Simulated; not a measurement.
# From PBEsol to G0W0: InP (honeycomb monolayer)

How far does one-shot GW move the PBEsol gap of InP (honeycomb monolayer)?

Program: an electronic-structure code. Level of theory: PBEsol, then G0W0 on it, plane waves, PAW. Results are calculated unless marked as measured.

This is a report of a sequence of runs, with most program output left out.

### Step 1. The starting structure

The cell holds 2 atoms: 1 In and 1 P. Cell: a = 4.172 Å, b = 4.172 Å, c = 24.200 Å, α = 90.0°, β = 90.0°, γ = 120.0°. Vacuum lies along c.

Structure file:

```cif
data_structure
_symmetry_space_group_name_H-M 'P 1'
_symmetry_Int_Tables_number 1
_cell_length_a 4.1723
_cell_length_b 4.1723
_cell_length_c 24.2000
_cell_angle_alpha 90.000
_cell_angle_beta 90.000
_cell_angle_gamma 120.000
_cell_volume 364.83
loop_
_atom_site_label
_atom_site_type_symbol
_atom_site_fract_x
_atom_site_fract_y
_atom_site_fract_z
_atom_site_occupancy
In1 In 0.33333 0.66667 0.49010 1
P2 P 0.66667 0.33333 0.50990 1
```

The structure was relaxed with PBEsol. The runs that relaxed it are not among those shown. The Coulomb interaction is cut off across the vacuum.

### Step 2. Bands along the symmetry lines

The cheap functional maps the bands first; the places of the edges decide which points the dearer methods must see.

This step: DFT, PBEsol, plane waves, PAW; PAW set soft_1.

input.yaml

```yaml
crystal:
  lattice:
    - [4.1722798442, 0.0, 0.0]
    - [-2.0861399221, 3.6133003367, 0.0]
    - [0.0, 0.0, 24.2]
  atoms:
    - { symbol: In, position: [0.3333333333, 0.6666666667, 0.4901038385] }
    - { symbol: P, position: [0.6666666667, 0.3333333333, 0.5098961615] }
  periodic: [true, true, false]
kpoints:
  mp_grid: { grid: [6, 6, 1] }
  band_path:
    path:
      - [0, 0, 0]
      - [0.5, 0, 0]
      - [0.3333333333333, 0.3333333333333, 0]
      - [0, 0, 0]
    npoints: 10
hamiltonian:
  xc: pbesol
  pseudopotentials: { kind: paw, paw: { folder: soft_1 }, xc_functional: pbe }
scf:
  occupations: { method: fermi_dirac, width: 0.02 }
  n_extra_bands: 4
output:
  eigenvalues: true
  write_density: true
  write_potential: true
  elf: true
  volumetric_format: npy
```

The run is started by

```
dft run input.yaml --threads 8 --pin off --max-ram 17510MiB --backend cpu --events-out ev --progress --plain --runs-dir out
```

It took 1.9 s on 8 threads of Arm Neoverse V1, shared host; peak memory 0.59 GiB.

This step gave:

```yaml
filled_bands: 9
gap: 1.164 eV
valence_top_at: K
conduction_bottom_at: Γ
least_direct_gap: 1.341 eV
cell_height: 24.2 Å
thickness_between_outer_atoms: 0.4790 Å
ionisation_potential_top_face: 5.688 eV
electron_affinity_top_face: 4.524 eV
```

The gap is indirect, with the least direct gap 0.18 eV higher.

The electronic bands at the labelled points (eV, zero at the top of the highest nominally filled band):

```
  point  band 6  band 7  band 8  band 9  band 10  band 11  band 12  band 13
      Γ  -10.18   -2.01   -0.18   -0.18     1.16     3.66     4.95     4.95
halfway   -9.66   -3.34   -1.22   -0.97     2.52     3.59     5.20     5.66
      M   -8.82   -5.29   -1.55   -0.37     2.04     2.75     6.24     6.94
halfway   -8.71   -5.25   -2.39   -0.19     2.20     3.92     6.03     6.85
      K   -8.56   -5.27   -3.00    0.00     2.16     5.43     5.51     6.93
halfway   -9.50   -3.69   -1.52   -1.03     2.91     4.17     4.72     5.56
      Γ  -10.18   -2.01   -0.18   -0.18     1.16     3.66     4.95     4.95
```

ELF in the ca plane at fractional y = 0.333, with atoms of P within 0.2 Å of it. It is the smooth field of the valence electrons, not physical close to the nuclei.

Ten even steps from '0' (0.00) to '9' (0.90), each cell a mean:
```
00000000000000001245678887642100000000000000
00000000000000012356888899875310000000000000
00000000000000012457872279986420000000000000
00000000000000012467860059997421000000000000
00000000000000012457874379986420000000000000
00000000000000001346788899875210000000000000
00000000000000001234567777542100000000000000
00000000000000001123334443210000000000000000
00000000000000000122222221000000000000000000
00000000000000000122222221000000000000000000
00000000000000001223344443210000000000000000
```
Columns run along c (16.0 Å, from fractional 0.17 to 0.83 of the cell), rows up along a (4.2 Å). Atoms in or near the plane, at fractional coordinates: P at (0.51, 0.67).

Valence density in the ca plane at fractional y = 0.333, with atoms of P within 0.2 Å of it. It is the smooth field of the valence electrons, not physical close to the nuclei.

Ten even steps from '0' (0.00 e/Å³) to '9' (0.65 e/Å³), each cell a mean:
```
00000000000000000001246542100000000000000000
00000000000000000001479985200000000000000000
00000000000000000002597697310000000000000000
00000000000000000002694288310000000000000000
00000000000000000002598797310000000000000000
00000000000000000001369974100000000000000000
00000000000000000001245532100000000000000000
00000000000000000001233211000000000000000000
00000000000000000001233210000000000000000000
00000000000000000001233210000000000000000000
00000000000000000001233321000000000000000000
```
Columns run along c (16.0 Å, from fractional 0.17 to 0.83 of the cell), rows up along a (4.2 Å). Atoms in or near the plane, at fractional coordinates: P at (0.51, 0.67).

### Step 3. One-shot GW

G0W0 replaces the xc potential by the self-energy, built once from these orbitals. Only a window of levels is corrected, while the sums run over the empty bands that the input names. This step takes PAW set soft_1 files.

This step: G0W0 on PBEsol, plane waves, PAW; PAW set soft_1.

input.yaml, the sections that differ from step 2:

```yaml
kpoints:
  mp_grid: { grid: [6, 6, 1] }
scf:
  occupations: { method: fixed }
  convergence: { dr2_threshold: 1.0e-10 }
gw:
  n_empty_bands: 707
  ecut_chi: 90.0
  qp_bands: [v2, c2]
  qp_kpoints: band_edges
  screening: { model: contour_deformation }
# crystal, hamiltonian: as in step 2
# output: removed
```

Elapsed: 5.5 min, on 8 threads; peak memory 14 GiB.

Numbers from this step:

* bands summed: 716
* plane waves in the screening matrix: 739
* q-points in the mesh: 36
* G0W0 gap on the mesh: 2.260 eV
* k of the valence top: 0.3333, 0.3333, 0
* k of the conduction bottom: 0, 0, 0
* starting gap on the mesh: 1.164 eV
* Z at the valence top: 0.6629
* Z at the conduction bottom: 0.7068
* least direct G0W0 gap on the computed points: 2.396 eV

The gap on the mesh goes from 1.16 eV to 2.26 eV, a correction of +1.10 eV. Between the two edge states, bare exchange in place of the xc potential would open the gap by 5.80 eV, and correlation takes back 4.70 eV.

Limits: finite bands, cutoff and mesh; coarse mesh for a sheet; no spin-orbit coupling. v1 is the top filled band, c1 the lowest empty one. Levels before and after the correction, in eV, zero at the valence-band top of each column:

```
           conduction bottom  valence top
Kohn-Sham               1.16         0.00
     G0W0               2.26         0.00
```

```
                        level  occupation  energy (eV)
Kohn-Sham             Γ v2-v1           2       -0.177
Kohn-Sham                Γ c1           0        1.164
Kohn-Sham                Γ c2           0        3.661
Kohn-Sham  (0.333 0.333 0) v2           2       -3.005
Kohn-Sham  (0.333 0.333 0) v1           2        0.000
Kohn-Sham  (0.333 0.333 0) c1           0        2.162
Kohn-Sham  (0.333 0.333 0) c2           0        5.427
     G0W0             Γ v2-v1           2       -0.136
     G0W0                Γ c1           0        2.260
     G0W0                Γ c2           0        4.461
     G0W0  (0.333 0.333 0) v2           2       -2.959
     G0W0  (0.333 0.333 0) v1           2        0.000
     G0W0  (0.333 0.333 0) c1           0        3.135
     G0W0  (0.333 0.333 0) c2           0        6.276
```

How the two edges are built up, in eV (the quasiparticle level is the starting level plus Σx plus Σc less Vxc):

```
 run               edge  start      Σx     Σc     Vxc     Z     QP
G0W0        valence top  -5.22  -14.33   1.39  -12.34  0.66  -5.82
G0W0  conduction bottom  -4.05   -9.69  -3.31  -13.50  0.71  -3.56
```

### Step 4. What spin-orbit coupling does to the gap

The many-body steps leave out spin-orbit coupling, so its effect is taken from a two-component run, with twice the bands.

This step: DFT, PBEsol with spin-orbit coupling, plane waves, PAW; PAW set soft_1.

input.yaml

```yaml
crystal:
  lattice:
    - [4.1722798442, 0.0, 0.0]
    - [-2.0861399221, 3.6133003367, 0.0]
    - [0.0, 0.0, 24.2]
  atoms:
    - { symbol: In, position: [0.3333333333, 0.6666666667, 0.4901038385] }
    - { symbol: P, position: [0.6666666667, 0.3333333333, 0.5098961615] }
  periodic: [true, true, false]
kpoints:
  mp_grid: { grid: [6, 6, 1] }
  band_path:
    path:
      - [0, 0, 0]
      - [0.5, 0, 0]
      - [0.3333333333333, 0.3333333333333, 0]
      - [0, 0, 0]
    npoints: 10
hamiltonian:
  xc: pbesol
  pseudopotentials: { kind: paw_fr, paw: { folder: soft_1 }, xc_functional: pbe }
scf:
  occupations: { method: fermi_dirac, width: 0.02 }
  n_extra_bands: 8
magnetization:
  noncollinear: true
  spin_orbit: true
output:
  eigenvalues: true
```

It took 9.4 s on 8 threads; peak memory 1.3 GiB; 70 s of CPU time.

This step gave:

| Item | Value |
| --- | --- |
| filled bands | 18 |
| gap | 1.157 eV |
| valence top at | K |
| conduction bottom at | Γ |
| least direct gap | 1.290 eV |
| cell height | 24.2 Å |
| thickness between outer atoms | 0.4790 Å |
| ionisation potential (top face) | 5.678 eV |
| electron affinity (top face) | 4.521 eV |

The gap stands −0.01 eV against PBEsol.

With spin-orbit coupling the PBEsol gap goes from 1.164 eV to 1.157 eV, a change of −0.006 eV, read at the same corners and edge points and on the mesh. Added to the G0W0 gap, 2.260 eV, it gives 2.254 eV.

### Step 5. Results

```yaml
pbesol_gap: 1.16 eV, indirect
g0w0_gap_on_the_mesh: 2.26 eV, from k = (0.333, 0.333, 0.000) to k = Γ
with_the_spin_orbit_change: 2.25 eV
gw_settings: 6×6×1 mesh, 707 empty bands, screening to 90 eV, PAW set soft_1 files
known_limits: not at the basis limit; coarse mesh for a sheet
```

**Reading.** G0W0 changes the gap by +1.10 eV, from 1.16 eV to 2.26 eV on the mesh: the valence edge shifts by −0.60 eV and the conduction edge by +0.50 eV on the run's own scale; in a sheet such absolute shifts are far from their band limit. Z is 0.66 and 0.71 at the edges. The GW step took 5.5 min, about 173 times the 1.9 s of the PBEsol step. Bands and cutoff are finite, so the gap is not at the basis limit. The miss can reach some tenths of an eV and take either sign; the mesh is an error of its own. The mesh in the plane is coarse for a sheet; gap and any exciton binding can still move on denser ones.

[Paths, hosts, dates, memory and timing lines, banners, echoed tables and standing remarks are left out of the program output.]

[Logs are printed without paths, hosts, clocks, repeated set-up lines and the standing remarks that a program may print on its own settings, such as how far it seeks lower states.]

[Runs of the session that timed out or met a known fault of the program may be left out.]

[Cells called generated may have been cut or substituted from an entry of the Crystallography Open Database or the Materials Project.]

[Hosts, paths, dates, database ids (printed as entryN), source tags and the programs' standing remarks are cut or masked in the printed files.]
